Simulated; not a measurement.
**From HSE06 to G0W0: SnH2C (chair-type functionalised monolayer)**

Aim: the quasiparticle gap of SnH2C (chair-type functionalised monolayer), starting from HSE06.

Main program and level: unnamed code; HSE06, then G0W0 on it, plane waves, PAW.

## Step 1: Starting point

The cell holds 4 atoms: 1 C, 1 Sn and 2 H. Cell: a = 3.605 Å, b = 3.605 Å, c = 30.200 Å, α = 90.0°, β = 90.0°, γ = 120.0°. Vacuum lies along c.

The structure was relaxed with PBE. The runs that relaxed it are not among those shown. The Coulomb interaction is cut off across the vacuum.

The logs state that the PAW files were generated under PBE.

## Step 2: The starting point: HSE06

HSE06 mixes in a quarter of exact exchange at short range.

This step: DFT, HSE06, plane waves, PAW; PAW set soft_1.

Contents of input.yaml:

```yaml
crystal:
  lattice:
    - [3.6052135561, 0.0, 0.0]
    - [-1.8026067781, 3.1222065257, 0.0]
    - [0.0, 0.0, 30.2]
  atoms:
    - { symbol: C, position: [0.3333333333, 0.6666666667, 0.5214790811] }
    - { symbol: Sn, position: [0.6666666667, 0.3333333333, 0.4994250545] }
    - { symbol: H, position: [0.3333333333, 0.6666666667, 0.5579564169] }
    - { symbol: H, position: [0.6666666667, 0.3333333333, 0.4420435831] }
  periodic: [true, true, false]
kpoints:
  mp_grid: { grid: [6, 6, 1] }
  band_path:
    path: [[0.0, 0.0, 0.0], [0.5, 0.0, 0.0], [0.3333333333, 0.3333333333, 0.0]]
    npoints: 1
hamiltonian:
  xc: hse06
  pseudopotentials: { kind: paw, paw: { folder: soft_1 } }
scf:
  occupations: { method: fixed }
  n_extra_bands: 5
  convergence: { dr2_threshold: 1.0e-10 }
output:
  eigenvalues: true
  write_density: true
  write_potential: true
  elf: true
  volumetric_format: npy
```

Started as:

```console
$ dft run input.yaml --threads 4 --pin off --max-ram 17510MiB --backend cpu --events-out ev --progress --plain --runs-dir out
```

Numbers of over 12 decimals in the logs are rounded to 6 here.

Output:

```text
scf.n_extra_bands = 5 over 10 filled bands (N_el = 20.0): the run solves 15 bands
Engine: dft, aarch64-unknown-linux-gnu
Pseudopotentials: kind: paw
Pseudopotential: C, paw, valence charge 4, recommended cutoff 420 eV (normal), soft_1/C.paw
Pseudopotential: Sn, paw, valence charge 14, recommended cutoff 420 eV (normal), soft_1/Sn.paw
Pseudopotential: H, paw, valence charge 1, recommended cutoff 420 eV (normal), soft_1/H.paw
Functional definition: HSE06
  parameter a = 0.25
  parameter omega = 0.11/bohr
  exchange = pbe_x - a*pbe_x_sr(omega) + a*exact_x_sr(omega)
  correlation = pbe_c
davidson cushion auto → on  (no smearing: the cushion is to keep the highest requested band from converging to the state above it; pin scf.eigensolver.cushion to override)
Crystal: 4 atoms, lattice volume = 339.938 Å³
Basis set: ecut = 420 eV, 6557 PW (Γ)
Bands: 15, of which v1, the nominal top of the filled ones, is band 10 counted from 1 (9 counted from 0)
Symmetry: 6 space group operations
Space group: P3m1 (ITA 156), of the structure as read, at distance tolerance 7.0e-5 Å
k-points: 7 of 36 (time reversal used)
Non-local potential: C, projectors of the file, l = 0: 2, l = 1: 2, l = 2: 1
Non-local potential: Sn, projectors of the file, l = 0: 2, l = 1: 2, l = 2: 2, l = 3: 1
Non-local potential: H, projectors of the file, l = 0: 2, l = 1: 1
PAW form: soft (Blöchl's): semilocal exchange-correlation on the pseudo side does not see the compensation charge
PAW frozen core: C, regenerated for the run's functional, and the local potential with it (the file was generated under x = pbe(κ = 0.804, μ = 0.219515), c = pbe(β = 0.066725))
PAW frozen core: Sn, regenerated for the run's functional, and the local potential with it (the file was generated under x = pbe(κ = 0.804, μ = 0.219515), c = pbe(β = 0.066725))
PAW one-centre angular grid: C, 110 points (default); XC on 64 Gauss nodes
PAW one-centre angular grid: Sn, 590 points (default); XC on 64 Gauss nodes
PAW one-centre angular grid: H, 110 points (default); XC on 64 Gauss nodes
Initial density: superposition of atomic densities (neutral atoms: chi_scale 0, normalization atom)
Initial wavefunctions: pseudopotential atomic-orbital guess
Functional: x = pbe(κ = 0.804, μ = 0.219515), c = pbe(β = 0.066725), warm-up for x = pbe(κ = 0.804, μ = 0.219515) + 0.25 (exact − pbe) at short range (hse, ω = 0.207870 Å⁻¹), c = pbe(β = 0.066725); HSE06 as pw.x's `hse` composes it (authors' and Libxc's form: `xc: wpbeh`)
iter 1 solved again at ethr=4.56e-2 eV; its pass at ethr=1.00e-1 eV (dr2=9.12e0 eV) is discarded
SCF iter   1: F=—  HF=-6308.267523 eV  |F-HF|=—  |Δ(HF+E_count)|=         —  Δρ=4.23e-2  dr2=9.15e0  ethr=4.56e-2  ⟨swp⟩=2.3  Hψ=601  notcnv=0
preconditioner: auto → none  [insulator: Δε(μ)=3.743 eV  Ē_g=18.707 eV  n_scr=16 (ndim 8)  ℏωp=9.0 eV  f_vac=0.783]
SCF iter   2: F=—  HF=-6306.404579 eV  |F-HF|=—  |Δ(HF+E_count)|=    1.86e0  Δρ=2.60e-2  dr2=3.32e0  ethr=4.56e-2  ⟨swp⟩=5.6  Hψ=319  notcnv=0  defer=4
SCF iter   3: F=—  HF=-6305.726355 eV  |F-HF|=—  |Δ(HF+E_count)|=   6.78e-1  Δρ=8.27e-3  dr2=4.53e-1  ethr=1.66e-2  ⟨swp⟩=4.7  Hψ=308  notcnv=0  defer=12
SCF iter   4: F=—  HF=-6305.641412 eV  |F-HF|=—  |Δ(HF+E_count)|=   8.49e-2  Δρ=4.34e-3  dr2=6.38e-2  ethr=2.26e-3  ⟨swp⟩=4.6  Hψ=302  notcnv=0  defer=6
iter 5 solved again at ethr=2.14e-5 eV; its pass at ethr=3.19e-4 eV (dr2=4.29e-3 eV) is discarded
SCF iter   5: F=—  HF=-6305.630550 eV  |F-HF|=—  |Δ(HF+E_count)|=   1.09e-2  Δρ=1.06e-3  dr2=4.25e-3  ethr=2.14e-5  ⟨swp⟩=4.7  Hψ=592  notcnv=0  defer=11
SCF iter   6: F=-6305.630355 eV  HF=-6305.630276 eV  |F-HF|=7.86e-5  |Δ(HF+E_count)|=   2.74e-4  Δρ=2.77e-4  dr2=1.07e-4  ethr=2.13e-5  ⟨swp⟩=4.7  Hψ=306  notcnv=0  defer=5
SCF 1 stopped early in 6 iterations: F = -6305.630355 eV  dr2 = 1.07e-4
  greatest PAW one-centre occupation: 0.991 electrons in one spin orbital (limit 2), on the Sn atom at site 1 (counted from 0), in its partial waves of l = 2
Initial density: handed on by an earlier stage of this run
Initial wavefunctions: those handed on with the density
Functional: x = pbe(κ = 0.804, μ = 0.219515) + 0.25 (exact − pbe) at short range (hse, ω = 0.207870 Å⁻¹), c = pbe(β = 0.066725); HSE06 as pw.x's `hse` composes it (authors' and Libxc's form: `xc: wpbeh`)
Exchange kernel: α = 0.2500, screened, ω = 0.2079 Å⁻¹, Wigner–Seitz truncation, v(0) = 1046.3135 eV·Å³, q-mesh 6×6×1, nearest image of the exchange supercell L = 21.63 Å, pair-density grid 20×20×144, without the augmentation charges, whose exchange is taken in its separable form by FFT convolution over the k-point mesh (sized by the pseudopotential files, 24×24×216 at the most), smooth part of the exact exchange by density-matrix convolution
Frozen-core exchange: fock
SCF iter   1: F=—  HF=-6309.869846 eV  |F-HF|=—  |Δ(HF+E_count)|=         —  Δρ=2.22e-3  dr2=8.54e-3  ethr=5.36e-6  ⟨swp⟩=14.9  Hψ=700  notcnv=0
preconditioner: auto → none  [insulator: Δε(μ)=3.000 eV  Ē_g=11.825 eV  n_scr=16 (ndim 8)  ℏωp=6.4 eV  f_vac=0.807]
SCF iter   2: F=—  HF=-6309.867238 eV  |F-HF|=—  |Δ(HF+E_count)|=   2.61e-3  Δρ=6.98e-4  dr2=1.30e-3  ethr=5.36e-6  ⟨swp⟩=3.7  Hψ=352  notcnv=0
[...]
SCF iter   4: F=—  HF=-6309.872065 eV  |F-HF|=—  |Δ(HF+E_count)|=   5.81e-5  Δρ=4.01e-5  dr2=1.32e-5  ethr=8.55e-7  ⟨swp⟩=3.1  Hψ=254  notcnv=0
SCF iter   5: F=-6309.872118 eV  HF=-6309.872120 eV  |F-HF|=1.26e-6  |Δ(HF+E_count)|=   5.42e-5  Δρ=2.43e-5  dr2=2.28e-6  ethr=2.62e-8  ⟨swp⟩=6.0  Hψ=453  notcnv=0  defer=8
SCF 2 stopped early in 5 iterations: F = -6309.872118 eV  dr2 = 2.28e-6
  greatest PAW one-centre occupation: 0.992 electrons in one spin orbital (limit 2), on the Sn atom at site 1 (counted from 0), in its partial waves of l = 2
hybrid outer 1: dexx = +5.580e-3 eV, tail = 2.06e-5 eV
Exchange kernel: α = 0.2500, screened, ω = 0.2079 Å⁻¹, Wigner–Seitz truncation, v(0) = 1046.3135 eV·Å³, q-mesh 6×6×1, nearest image of the exchange supercell L = 21.63 Å, pair-density grid 20×20×144, without the augmentation charges, whose exchange is taken in its separable form by FFT convolution over the k-point mesh (sized by the pseudopotential files, 24×24×216 at the most), smooth part of the exact exchange by density-matrix convolution
Frozen-core exchange: fock
SCF iter   1: F=—  HF=-6309.872046 eV  |F-HF|=—  |Δ(HF+E_count)|=         —  Δρ=1.55e-5  dr2=7.97e-7  ethr=5.15e-7  ⟨swp⟩=3.7  Hψ=275  notcnv=0
preconditioner: auto → none  [insulator: Δε(μ)=3.044 eV  Ē_g=11.819 eV  n_scr=16 (ndim 8)  ℏωp=6.4 eV  f_vac=0.808]
SCF iter   2: F=—  HF=-6309.872046 eV  |F-HF|=—  |Δ(HF+E_count)|=   1.80e-7  Δρ=8.49e-6  dr2=3.13e-7  ethr=3.21e-9  ⟨swp⟩=5.6  Hψ=414  notcnv=0
SCF iter   3: F=—  HF=-6309.872047 eV  |F-HF|=—  |Δ(HF+E_count)|=   3.93e-7  Δρ=3.95e-6  dr2=6.92e-8  ethr=1.20e-9  ⟨swp⟩=5.4  Hψ=357  notcnv=0  defer=1
SCF iter   4: F=—  HF=-6309.872047 eV  |F-HF|=—  |Δ(HF+E_count)|=   1.42e-8  Δρ=1.64e-6  dr2=1.18e-8  ethr=3.08e-10  ⟨swp⟩=4.0  Hψ=318  notcnv=0
SCF iter   5: F=—  HF=-6309.872047 eV  |F-HF|=—  |Δ(HF+E_count)|=   5.46e-9  Δρ=1.13e-6  dr2=6.31e-9  ethr=5.29e-11  ⟨swp⟩=5.0  Hψ=311  notcnv=0  defer=6
SCF iter   6: F=—  HF=-6309.872047 eV  |F-HF|=—  |Δ(HF+E_count)|=   1.66e-9  Δρ=3.41e-7  dr2=9.18e-10  ethr=3.05e-11  ⟨swp⟩=3.6  Hψ=269  notcnv=0
SCF iter   7: F=—  HF=-6309.872047 eV  |F-HF|=—  |Δ(HF+E_count)|=  1.27e-10  Δρ=1.45e-7  dr2=1.44e-10  ethr=3.51e-12  ⟨swp⟩=4.4  Hψ=314  notcnv=0
SCF iter   8: F=-6309.872047 eV  HF=-6309.872047 eV  |F-HF|=5.73e-11  |Δ(HF+E_count)|=  4.43e-10  Δρ=1.40e-7  dr2=9.38e-11  ethr=1.00e-12  ⟨swp⟩=6.3  Hψ=382  notcnv=0
SCF 3 converged in 8 iterations: F = -6309.872047 eV  dr2 = 9.38e-11
hybrid outer 2: dexx = +4.875e-7 eV, tail = 7.89e-9 eV, Δε = 1.66e-3 eV (about 4.25e-5 eV left of the loop's levels)
NSCF: frozen V_eff on 3 k-points
WARN: The output density's exchange-correlation potential varies sharply where the density is thin. Do not read a vacuum level from v_tot or v_xc, or from such a field of the output density. On a cell that repeats whose density bears no net charge and no dipole along the vacuum's axis use v_es (v_loc + v_h of the components); under efield.dipole_correction with no amplitude use v_es + v_field, which holds any externa [...]
hybrid SCF converged: 2 outer / 13 inner (+6 warm-up), last move |dexx| = 4.87e-7 eV, tail = 7.89e-9 eV
Stability not checked: this state was not tested for a lower state beside it, because the functional holds exact exchange (a hybrid, or Hartree-Fock), whose exchange loop this test does not read (fock_operator; see scf.lower_state_search)
Free energy (F): -6309.872047 eV
Frozen-core exchange: fock
Harris-Foulkes:  -6309.872047 eV  (|F-HF|=5.73e-11)
Internal energy: -6309.872047 eV  (E = F + TS)
E sigma→0 (E₀):  -6309.872047 eV
Fermi energy:    -5.403746 eV
--- Per-component energies (eV) ---
  E_band       = -386.259730
  E_kinetic    = 279.722024
  E_local      = -22661.077693  (includes V_loc(G=0)·N_el)
  E_nonlocal   = 166.369834
  E_hartree    = 11179.527597
  E_xc         = -152.341751
  E_vxc        = -128.175533  (∫ρ·V_xc dr)
  E_exx        = -48.914692  (= α·E_x^exact, valence–valence)
  E_paw        = -4464.939461  (= ΣΔE_a)
  E_vpaw       = -304.322295  (= ΣTr[D̂ρ^β])
  E_aug_tail   = -0.001691  (compensation charges beyond the density's cutoff)
  E_ewald      = 9391.542128
  E_core_change = 0.241658  (= ΣΔE_core)
  E_smearing   = -0.000000  (= −TS)
  E_closure    = 0.000000  (closes the sum)
  Σ components = -6309.872047   (vs F -6309.872047, Δ=0.00e0)
--- Band table (eV; the first three rows and the last of 7) ---
  k-point 0: bands = [... 6 lower, -12.8069, -8.0325, -5.4037, -5.4037, -2.3593, -0.9047, -0.2623, 0.1356, ... 1 higher]
  k-point 1: bands = [... 6 lower, -12.6502, -8.0566, -7.2118, -5.9152, -1.2818, -0.3579, 0.1471, 0.4346, ... 1 higher]
  k-point 2: bands = [... 6 lower, -12.5356, -9.5914, -7.9409, -6.7491, -1.0896, 0.4046, 0.7287, 1.3506, ... 1 higher]
  k-point 6: bands = [... 6 lower, -12.7117, -9.8023, -9.3429, -7.9351, 0.2883, 1.4298, 1.4902, 2.4648, ... 1 higher]
  the weakly bound empty levels are not read free of the cell's end (exact_exchange)
```

Wall time 73 s (4 threads of Arm Neoverse V1, shared host); peak memory 4.2 GiB.

In the SCF lines HF is the Harris–Foulkes energy and dr2 the Hartree energy of the density residual, in eV; the loop may stop once dr2 is under the threshold and the program's other checks hold. Hψ counts applications of the Hamiltonian.

Numbers from this step:

* gap: 3.044 eV
* valence top at: Γ
* conduction bottom at: Γ
* least direct gap: 3.044 eV
* cell height: 30.20 Å
* thickness between outer atoms: 3.501 Å
* ionisation potential (top face): 4.690 eV
* electron affinity (top face): 1.645 eV
* exact-exchange fraction: 0.25

Over mesh and listed points the gap is 3.044 eV, direct, at k = Γ. The program's warnings for this run: xc potential rough in thin density.

Electrostatic potential energy in the ca plane at fractional y = 0.333, with atoms of Sn and H within 0.2 Å of it. With pseudopotentials it is smooth inside the atoms' cores, unlike the true potential.

Values in eV, 5 rows by 16 columns, each cell a mean:
```
  1   1   1   1   1  -1  -6 -21 -16  -2  -1  -1  -1  -1  -1  -1
  1   1   1   1   1  -9 -20 -10 -18  -3  -1  -1  -1  -1  -1  -1
  1   1   1   1   1  -1  -7 -21 -17  -2  -1  -1  -1  -1  -1  -1
  1   1   1   1   1   0  -1  -5  -4  -1  -1  -1  -1  -1  -1  -1
  1   1   1   1   1   0  -1  -4  -3  -1  -1  -1  -1  -1  -1  -1
```
Columns run along c (16.0 Å, from fractional 0.25 to 0.78 of the cell; values clipped at the 3rd and 97th percentile), rows up along a (3.6 Å). Atoms in or near the plane, at fractional coordinates: Sn at (0.50, 0.67), H at (0.44, 0.67).

ELF in the ca plane at fractional y = 0.333, with atoms of Sn and H within 0.2 Å of it. It is the smooth field of the valence electrons, not physical close to the nuclei.

Ten even steps from '0' (0.00 × 1e-1) to '9' (9.99 × 1e-1), each cell a mean:
```
00000000000147999842222331000000000000000000
00000000001699999952101221000000000000000000
00000000003899999951000222000000000000000000
00000000003799999951000221000000000000000000
00000000000479999952112221000000000000000000
00000000000024677532234432100000000000000000
00000000000000011001356543221000000000000000
00000000000000000001356543321000000000000000
00000000000001233211245542110000000000000000
```
Columns run along c (16.0 Å, from fractional 0.25 to 0.78 of the cell), rows up along a (3.6 Å). Atoms in or near the plane, at fractional coordinates: Sn at (0.50, 0.67), H at (0.44, 0.67).

(Continued in part 2 of 2.)

[Paths, hosts, dates, memory and timing lines, banners, echoed tables and standing remarks are left out of the program output.]

[Logs are printed without paths, hosts, clocks, repeated set-up lines and the standing remarks that a program may print on its own settings, such as how far it seeks lower states.]

[Runs of the session that timed out or met a known fault of the program may be left out.]

[Cells called generated may have been cut or substituted from an entry of the Crystallography Open Database or the Materials Project.]

[Hosts, paths, dates, database ids (printed as entryN), source tags and the programs' standing remarks are cut or masked in the printed files.]
